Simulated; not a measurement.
# SiC(111) slab, H on both faces (150 atoms): from LDA to hybrid functionals

What does exact exchange change in SiC(111) slab, H on both faces (150 atoms)?

Method: Kohn-Sham DFT, PBE+D3(BJ), PAW (set soft_2), plane waves.

### 1. The structure

The cell holds 150 atoms: 50 Si, 50 C and 50 H. Its edges and angles: a = 15.415 Å, b = 15.415 Å, c = 15.717 Å, α = 90.0°, β = 90.0°, γ = 60.0°. It derives from SiC (zinc-blende). Zinc-blende SiC (a = 4.36 Å), (111) slab of 4 atomic planes, 5 x 5 surface cells, H on the broken bonds of both faces, 10 Å of vacuum; displaced by a Gaussian of 0.02 Å. Regions: slab, 100 atoms (50 Si and 50 C); hydrogen, 50 atoms (50 H). Vacuum lies along c.

Before any run, some limits are plain. Sampling is at Γ alone, for a cell whose shortest periodic width is 13 Å.

### 2. Plane-wave single point

The first run fixes the reference, at a cutoff of 420 eV.

Input file input.yaml:

```yaml
crystal:
  lattice:
    - [15.41493, 0.0, 0.0]
    - [7.70746, 13.34972, 0.0]
    - [0.0, 0.0, 15.71656]
  atoms:
    - { symbol: Si, position: [0.13199, 0.1322, 0.42729] }
    - { symbol: C, position: [0.20097, 0.0003, 0.38983] }
    - { symbol: Si, position: [0.06336, 0.06719, 0.58581] }
    - { symbol: C, position: [0.13215, 0.13496, 0.54835] }
    - { symbol: Si, position: [0.13585, 0.3332, 0.42778] }
    - { symbol: C, position: [0.20032, 0.19981, 0.38685] }
    - { symbol: Si, position: [0.06828, 0.26428, 0.58902] }
    - { symbol: C, position: [0.13415, 0.33169, 0.54761] }
    - { symbol: Si, position: [0.13305, 0.53436, 0.42828] }
    - { symbol: C, position: [0.1971, 0.40286, 0.38757] }
    - { symbol: Si, position: [0.06698, 0.46773, 0.58839] }
    - { symbol: C, position: [0.13368, 0.53309, 0.54684] }
    - { symbol: Si, position: [0.13369, 0.73269, 0.42806] }
    - { symbol: C, position: [0.19927, 0.59942, 0.38997] }
    - { symbol: Si, position: [0.06596, 0.66629, 0.58896] }
    - { symbol: C, position: [0.13324, 0.73477, 0.54864] }
    - { symbol: Si, position: [0.13306, 0.93398, 0.42772] }
    - { symbol: C, position: [0.20021, 0.8018, 0.38456] }
    - { symbol: Si, position: [0.0674, 0.86517, 0.58561] }
    - { symbol: C, position: [0.13163, 0.93276, 0.54817] }
    - { symbol: Si, position: [0.33402, 0.1325, 0.42631] }
    - { symbol: C, position: [0.40046, 0.99862, 0.38785] }
    - { symbol: Si, position: [0.26585, 0.06658, 0.58912] }
    - { symbol: C, position: [0.33211, 0.13241, 0.54668] }
    - { symbol: Si, position: [0.3329, 0.33339, 0.42764] }
    - { symbol: C, position: [0.39953, 0.19827, 0.38845] }
    - { symbol: Si, position: [0.26875, 0.26786, 0.58867] }
    - { symbol: C, position: [0.3363, 0.3326, 0.54897] }
    - { symbol: Si, position: [0.33618, 0.5311, 0.42663] }
    - { symbol: C, position: [0.39827, 0.39956, 0.3878] }
    - { symbol: Si, position: [0.26799, 0.4652, 0.58748] }
    - { symbol: C, position: [0.33381, 0.53084, 0.54708] }
    [... 112 atom lines left out ...]
    - { symbol: H, position: [0.99711, 0.40352, 0.31987] }
    - { symbol: H, position: [0.86674, 0.46376, 0.6834] }
    - { symbol: H, position: [0.00179, 0.59834, 0.32001] }
    - { symbol: H, position: [0.86633, 0.66731, 0.68038] }
    - { symbol: H, position: [0.00109, 0.80044, 0.31925] }
    - { symbol: H, position: [0.86633, 0.86436, 0.68444] }
kpoints:
  mp_grid: { grid: [1, 1, 1] }
hamiltonian:
  xc: pbe
  dispersion: d3bj
scf:
  occupations: { method: fixed }
output:
  forces: true
  populations: true
  dos:
    method: { smearing: { sigma: 0.08 } }
    de: 0.1
    projected:
      site_lists:
        C: [C]
        H: [H]
        Si: [Si]
        hydrogen: [100, 101, 102, 103, 104, 105, 106, 107, 108, 109, 110, 111, 112, 113, 114, 115, 116, 117, 118, 119, 120, 121, 122, 123, 124, 125, 126, 127, 128, 129, 130, 131, 132, 133, 134, 135, 136, 137, 138, 139, 140, 141, 142, 143, 144, 145, 146, 147, 148, 149]
  eigenvalues: true
  write_density: true
  write_potential: true
  volumetric_format: npy
```

Started as:

```
$ dft run input.yaml --threads 4 --pin off --max-ram 8192MiB --backend cpu --events-out ev --progress --plain --runs-dir out
```

Numbers of over 12 decimals in the logs are rounded to 6 here.

The log of the run:

```text
Engine: dft, x86_64-unknown-linux-gnu
Pseudopotentials: kind: paw
Pseudopotential: Si, paw, valence charge 4, recommended cutoff 420 eV (normal), Si.paw
Pseudopotential: C, paw, valence charge 4, recommended cutoff 420 eV (normal), C.paw
Pseudopotential: H, paw, valence charge 1, recommended cutoff 420 eV (normal), H.paw
Functional definition: PBE
  parameter kappa = 0.804
  parameter beta = 0.066725
  exchange = pbe_x(kappa = kappa, mu = beta*pi^2/3)
  correlation = pbe_c(beta = beta)
Crystal: 150 atoms, lattice volume = 3234.232 Å³
Basis set: ecut = 420 eV, 63161 PW (Γ), exchange–correlation on 216×216×216 points (8 copies of the dense FFT grid, shifted against one another)
Bands: 375, of which v1, the nominal top of the filled ones, is band 225 counted from 1 (224 counted from 0)
Symmetry: 1 space group operations
Space group: P1 (ITA 1), of the structure as read, at distance tolerance 1.5e-4 Å
k-points: 1
Non-local potential: Si, projectors of the file, l = 0: 2, l = 1: 2, l = 2: 2
Non-local potential: C, projectors of the file, l = 0: 2, l = 1: 2, l = 2: 1
Non-local potential: H, projectors of the file, l = 0: 2, l = 1: 1
PAW form: soft (Blöchl's): semilocal exchange-correlation on the pseudo side does not see the compensation charge
PAW one-centre angular grid: Si, 110 points (default); XC on 64 Gauss nodes
PAW one-centre angular grid: C, 110 points (default); XC on 64 Gauss nodes
PAW one-centre angular grid: H, 110 points (default); XC on 64 Gauss nodes
Initial density: superposition of atomic densities (neutral atoms: chi_scale 0, normalization atom), corrected by the library's trained network
Initial wavefunctions: pseudopotential atomic-orbital guess
Functional: x = pbe(κ = 0.804, μ = 0.219515), c = pbe(β = 0.066725)
SCF iter   1: F=—  HF=-45172.989754 eV  |F-HF|=—  |Δ(HF+E_count)|=         —  Δρ=3.37e-3  dr2=9.19e-1  ethr=1.77e-3  ⟨swp⟩=5.0  Hψ=1583  notcnv=0  defer=144
preconditioner: auto → Resta (q_TF=auto, 1.964 Å⁻¹)  ε∞=2.4  [insulator: Δε(μ)=2.814 eV  Ē_g=11.874 eV  n_scr=404 (ndim 8)  ℏωp=13.9 eV  f_vac=0.512  ε∞_Penn≈2.4  vacuum switching on, ρ_ref=1.0e-2 e/Å³]
SCF iter   2: F=—  HF=-45172.814220 eV  |F-HF|=—  |Δ(HF+E_count)|=   1.76e-1  Δρ=1.12e-3  dr2=4.70e-2  ethr=2.04e-4  ⟨swp⟩=3.0  Hψ=553  notcnv=0  defer=148
SCF iter   3: F=—  HF=-45172.814048 eV  |F-HF|=—  |Δ(HF+E_count)|=   1.72e-4  Δρ=4.76e-4  dr2=1.01e-2  ethr=1.04e-5  ⟨swp⟩=2.0  Hψ=451  notcnv=0  defer=148
SCF iter   4: F=—  HF=-45172.816704 eV  |F-HF|=—  |Δ(HF+E_count)|=   2.66e-3  Δρ=2.38e-4  dr2=2.75e-3  ethr=2.24e-6  ⟨swp⟩=2.0  Hψ=408  notcnv=0  defer=148
SCF iter   5: F=—  HF=-45172.817056 eV  |F-HF|=—  |Δ(HF+E_count)|=   3.51e-4  Δρ=5.38e-5  dr2=1.28e-4  ethr=6.11e-7  ⟨swp⟩=3.0  Hψ=554  notcnv=0  defer=148
SCF iter   6: F=—  HF=-45172.817133 eV  |F-HF|=—  |Δ(HF+E_count)|=   7.69e-5  Δρ=1.37e-5  dr2=7.93e-6  ethr=2.84e-8  ⟨swp⟩=2.0  Hψ=404  notcnv=0  defer=146
SCF iter   7: F=—  HF=-45172.816888 eV  |F-HF|=—  |Δ(HF+E_count)|=   2.45e-4  Δρ=4.94e-6  dr2=6.41e-7  ethr=1.76e-9  ⟨swp⟩=2.0  Hψ=600  notcnv=0  defer=144
SCF iter   8: F=-45172.816889 eV  HF=-45172.816889 eV  |F-HF|=1.84e-8  |Δ(HF+E_count)|=   5.60e-7  Δρ=1.11e-6  dr2=6.12e-8  ethr=2.22e-11  ⟨swp⟩=45.0  Hψ=5742  notcnv=0
SCF 1 converged in 8 iterations: F = -45172.816889 eV  dr2 = 6.12e-8
  greatest PAW one-centre occupation: 0.652 electrons in one spin orbital (limit 2), on the C atom at site 77 (counted from 0), in its partial waves of l = 0
WARN: The output density's exchange-correlation potential varies sharply where the density is thin. Do not read a vacuum level from v_tot or v_xc, or from such a field of the output density. On a cell that repeats whose density bears no net charge and no dipole along the vacuum's axis use v_es (v_loc + v_h of the components); [...]
SCF converged after 8 iterations
Free energy (F): -45172.816889 eV
Harris-Foulkes:  -45172.816889 eV  (|F-HF|=1.84e-8)
Internal energy: -45172.816889 eV  (E = F + TS)
E sigma→0 (E₀):  -45172.816889 eV
Fermi energy:    0.003045 eV
--- Per-component energies (eV) ---
  E_band       = -2615.164216
  E_kinetic    = 7447.488717
  E_local      = -103678.130991  (includes V_loc(G=0)·N_el)
  E_nonlocal   = 2690.097390
  E_hartree    = 48721.716220
  E_xc         = -5704.562626
  E_vxc        = -6017.796035  (∫ρ·V_xc dr)
  E_paw        = -30637.075211  (= ΣΔE_a)
  E_vpaw       = -500.204041  (= ΣTr[D̂ρ^β])
  E_aug_tail   = -0.064677  (compensation charges beyond the density's cutoff)
  E_ewald      = 36010.173929
  E_disp       = -22.459640  (pairwise vdW)
  E_smearing   = -0.000000  (= −TS)
  E_closure    = 0.000000  (closes the sum)
  Σ components = -45172.816889   (vs F -45172.816889, Δ=0.00e0)
--- Forces (eV/Å), atoms counted from 1 ---
  atom   1  Si     1.26599436     0.58852351    -0.15868701
  atom   2  C     -0.31233862    -0.17273545    -0.14844482
  atom   3  Si     1.02279201    -0.15085847     0.88133892
  atom   4  C     -0.25660304    -1.07716943     0.00684202
  atom   5  Si    -0.99554540    -0.08321052    -0.65642454
  atom   6  C     -0.12466859    -0.04177765     1.28011104
  atom   7  Si     0.00185124     0.67449451    -1.22728422
  atom   8  C      0.38615961     0.51858035     0.62635196
  atom   9  Si    -0.48974935    -0.16450876    -0.66550685
  atom  10  C      0.83926530    -0.62984848     1.59890642
  atom  11  Si    -0.05908149    -0.67147692    -0.90961859
  atom  12  C      0.13999705     0.05646229     0.72852142
  atom  13  Si     0.25794085     0.59040179    -0.78731557
  atom  14  C      0.71351494     0.03246458    -0.27289304
[...]
atom 149  H      0.04565418     0.04297056    -2.09653053
  atom 150  H      0.12587178     0.09967936    -0.24304399
  max |Σ_I F_I| component: 7.11e-4 eV/Å
--- Band table (eV) ---
  k-point 0: bands = ["-14.7867", "-14.2056", "-14.1425", "-14.1133", [... 359 levels ...], "7.6627", "7.6745", "7.7895", "7.7975", "7.8067", "7.8295", "7.8495", "7.8707", "7.9040", "7.9181", "8.0194", "8.0402"]
--- Löwdin populations: 150 sites ---
  site symbol       q [e]
     0     Si      2.9072
     1      C      4.9374
     2     Si      3.0836
[...]
149      H      1.0927
  spilling = 0.011373 (of n_electrons = 450.000000)
```

Wall time 33 s (4 threads of Intel Xeon Platinum 8488C (Sapphire Rapids), shared host); peak memory 3.6 GiB; 2 min of CPU time.

The program notes that the exchange-correlation potential is rough where the density is thin.

The run gave:

```yaml
free_energy: -45172.8169 eV
free_energy_per_atom: -301.1521 eV/atom
scf_cycles: 8
r_m_s_force_component: 0.7168 eV/Å
longest_force: 3.988 eV/Å
fermi_energy: 0.003045 eV
spacing_of_highest_filled_and_lowest_empty_level: 2.72 eV
spilling_of_the_projection: 0.01137
```

The r.m.s. force component of 0.72 eV/Å sets the scale for the differences below.

### 3. Functional HSE06+D3(BJ)

HSE06 mixes in a quarter of exact exchange at short range, which counters self-interaction, at a higher cost.

This step: Kohn-Sham DFT, HSE06+D3(BJ), PAW (set soft_2), plane waves.

Edit input.yaml of step 2 so:

```diff
@@ -10,3 +10,3 @@
 hamiltonian:
-  xc: pbe
+  xc: hse06
   dispersion: d3bj
@@ -27,4 +27 @@
   eigenvalues: true
-  write_density: true
-  write_potential: true
-  volumetric_format: npy
```

The log of the run:

```text
[...]
davidson cushion auto → on  (no smearing: the cushion is to keep the highest requested band from converging to the state above it; pin scf.eigensolver.cushion to override)
Crystal: 150 atoms, lattice volume = 3234.232 Å³
Basis set: ecut = 420 eV, 63161 PW (Γ), exchange–correlation on 216×216×216 points (8 copies of the dense FFT grid, shifted against one another)
Bands: 375, of which v1, the nominal top of the filled ones, is band 225 counted from 1 (224 counted from 0)
Symmetry: 1 space group operations
[...]
k-points: 1
[...]
SCF iter   1: F=—  HF=-45172.762603 eV  |F-HF|=—  |Δ(HF+E_count)|=         —  Δρ=3.40e-3  dr2=9.33e-1  ethr=1.77e-3  ⟨swp⟩=11.0  Hψ=2397  notcnv=0
[...]
SCF iter   4: F=—  HF=-45172.601048 eV  |F-HF|=—  |Δ(HF+E_count)|=   6.05e-3  Δρ=2.10e-4  dr2=1.65e-3  ethr=2.97e-6  ⟨swp⟩=8.0  Hψ=1196  notcnv=0
SCF iter   5: F=-45172.602205 eV  HF=-45172.602357 eV  |F-HF|=1.52e-4  |Δ(HF+E_count)|=   1.31e-3  Δρ=6.39e-5  dr2=3.28e-4  ethr=3.68e-7  ⟨swp⟩=9.0  Hψ=1387  notcnv=0
SCF 1 stopped early in 5 iterations: F = -45172.602205 eV  dr2 = 3.28e-4
[...]
Exchange kernel: α = 0.2500, screened, ω = 0.2079 Å⁻¹, Wigner–Seitz truncation, v(0) = 1028.0842 eV·Å³, q-mesh 1×1×1, nearest image of the exchange supercell L = 15.41 Å, pair-density grid 72×72×75, without the augmentation charges, whose exchange is taken in its separable form (sized by the pseudopotential files, 90×90×108 at the most)
Frozen-core exchange: fock
SCF iter   1: F=—  HF=-45205.698488 eV  |F-HF|=—  |Δ(HF+E_count)|=         —  Δρ=3.25e-3  dr2=2.05e-1  ethr=7.30e-7  ⟨swp⟩=16.0  Hψ=2629  notcnv=0
[...]
SCF iter   7: F=—  HF=-45205.735469 eV  |F-HF|=—  |Δ(HF+E_count)|=   1.35e-3  Δρ=4.79e-5  dr2=8.11e-5  ethr=1.48e-8  ⟨swp⟩=11.0  Hψ=1624  notcnv=0
SCF iter   8: F=-45205.735446 eV  HF=-45205.735443 eV  |F-HF|=2.18e-6  |Δ(HF+E_count)|=   2.52e-5  Δρ=5.64e-6  dr2=4.01e-6  ethr=1.48e-8  ⟨swp⟩=4.0  Hψ=1034  notcnv=0
SCF 2 stopped early in 8 iterations: F = -45205.735446 eV  dr2 = 4.01e-6
  Residual-converged pass: ⟨swp⟩=4.0  Hψ=1077  notcnv=0  max |occ|·‖R‖ = 5.1e-6 eV (tolerance 6.7e-6 eV)  dr2=4.02e-6  dr2_onsite=1.27e-8  max |Δocc| = 0.0e0
[...]
hybrid outer 1: dexx = +1.361e-1 eV, tail = 3.21e-5 eV
[...]
Frozen-core exchange: fock
SCF iter   1: F=—  HF=-45205.734714 eV  |F-HF|=—  |Δ(HF+E_count)|=         —  Δρ=7.83e-6  dr2=2.71e-6  ethr=3.57e-8  ⟨swp⟩=8.0  Hψ=1119  notcnv=0
[...]
SCF iter   4: F=-45205.734714 eV  HF=-45205.734714 eV  |F-HF|=1.98e-9  |Δ(HF+E_count)|=   3.27e-8  Δρ=5.02e-7  dr2=6.21e-9  ethr=3.11e-11  ⟨swp⟩=5.0  Hψ=1069  notcnv=0
SCF 3 converged in 4 iterations: F = -45205.734714 eV  dr2 = 6.21e-9
[...]
hybrid outer 2: dexx = +4.896e-7 eV, tail = 1.36e-8 eV, Δε = 8.90e-4 eV (about 2.31e-5 eV left of the loop's levels), ΔF = 1.46e-3 eV/Å (tail 1.40e-4)
hybrid SCF converged: 2 outer / 12 inner (+5 warm-up), last move |dexx| = 4.90e-7 eV, tail = 1.36e-8 eV
Stability not checked: this state was not tested for a lower state beside it, because the functional holds exact exchange (a hybrid, or Hartree-Fock), whose exchange loop this test does not read (fock_operator; see scf.lower_state_search)
Free energy (F): -45205.734714 eV
Frozen-core exchange: fock
[...]
Internal energy: -45205.734714 eV  (E = F + TS)
E sigma→0 (E₀):  -45205.734714 eV
Fermi energy:    -0.628710 eV
[...]
Σ components = -45205.734714   (vs F -45205.734714, Δ=1.46e-11)
--- Forces (eV/Å), atoms counted from 1 ---
  atom   1  Si     1.32215431     0.61720052    -0.17615702
  atom   2  C     -0.33036238    -0.17279960    -0.15218649
  atom   3  Si     1.04905423    -0.14106637     0.87346675
  atom   4  C     -0.27405008    -1.12036064     0.02151067
[...]
atom 150  H      0.13758791     0.10689335    -0.40437753
  max |Σ_I F_I| component: 1.96e-3 eV/Å
--- Band table (eV) ---
[...]
--- Löwdin populations: 150 sites ---
  site symbol       q [e]
     0     Si      2.8754
     1      C      4.9560
     2     Si      3.0491
[...]
149      H      1.1004
  spilling = 0.011965 (of n_electrons = 450.000000)
```

Elapsed: 5.8 min, on 4 threads; peak memory 5 GiB; 22 min of CPU time.

The program notes that the band table was not solved further than the SCF left it. Further notices: exchange renewal ram declined; product built on unsolved table.

Forces differ from the reference by 69 meV/Å r.m.s., 9.6 % of their size; the gap by +1.0 eV. It took 5.8 min and 17 cycles; the reference's time can't be set against it, since the two runs asked for unlike analyses.

Read from the output:

```yaml
free_energy: -45205.7347 eV
free_energy_per_atom: -301.3716 eV/atom
scf_cycles: 17
r_m_s_force_component: 0.728 eV/Å
longest_force: 4.08 eV/Å
fermi_energy: -0.6287 eV
spacing_of_highest_filled_and_lowest_empty_level: 3.725 eV
spilling_of_the_projection: 0.01196
```

Length of the force by element:

```
element  coordination  atoms  mean length of the force (eV/Å)  spread  least  most
      C           all     50                             1.40   0.745  0.249  4.08
      H           all     50                            0.685   0.482  0.105  2.52
     Si           all     50                             1.15   0.454  0.398  2.07
```

Löwdin charges by element (they lack the spilled electrons, 0.036 e an atom on average):

```
element  coordination  atoms  mean charge (e)  spread   least    most
      C           all     50           -0.980    0.03   -1.02  -0.934
      H           all     50           0.0527   0.155  -0.114   0.225
     Si           all     50             1.04  0.0786   0.933    1.14
```

By region:

```
  region  atoms  mean length of the force (eV/Å)
    slab    100                             1.28
hydrogen     50                            0.685
```

Density of states as counts of states in windows of 1 eV (from the Fermi level), total and the larger projections:

```
from (eV)  to (eV)  total   C p  Si p  H s  hydrogen  Si s
      -10       -9    0.0   0.0   0.0  0.0       0.0   0.0
       -9       -8   38.0  16.1   5.8  4.2       4.2  10.2
       -8       -7   36.0  16.7   4.1  3.2       3.2   9.8
       -7       -6   12.0   5.5   1.9  1.6       1.6   1.2
       -6       -5   48.4  22.7  10.6  8.9       8.9   3.2
       -5       -4   39.8  18.0  13.5  6.4       6.4   1.1
       -4       -3   53.0  29.9  15.5  4.0       4.0   1.9
       -3       -2   53.4  31.2  13.5  5.8       5.8   0.9
       -2       -1   49.5  31.2  10.9  6.0       6.0   0.2
       -1        0   18.0  14.6   2.9  0.0       0.0   0.0
        0        1    2.0   1.7   0.2  0.0       0.0   0.0
        1        3    0.0   0.0   0.0  0.0       0.0   0.0
        3        4   12.0   0.5   6.1  0.5       0.5   0.3
        4        5   14.0   1.9   4.9  1.3       1.3   0.2
```

The curve was stored every 0.10 eV, coarse against its broadening of 0.08 eV, so these counts are rough.

With fixed occupations the program's Fermi level is the highest filled level; weight inside the gap is the broadening of levels at its edges.

Between -17 and -10 eV lie 100 more states.

The levels nearest the highest filled one (over half full), pooled over k-points and spins:

```
level less the highest filled one (eV)  occupation
                                 -0.62           2
                                -0.585           2
                                -0.569           2
                                -0.553           2
                               -0.0437           2
                                     0           2
                                  3.73           0
                                  3.77           0
                                  3.78           0
                                  3.80           0
                                  3.82           0
                                  3.85           0
```

[end of part 1 of 3]

[Logs are printed without paths, hosts, clocks, repeated set-up lines and the standing remarks that a program may print on its own settings, such as how far it seeks lower states.]

[Hosts, paths, dates, database ids (printed as entryN), source tags and the programs' standing remarks are cut or masked in the printed files.]
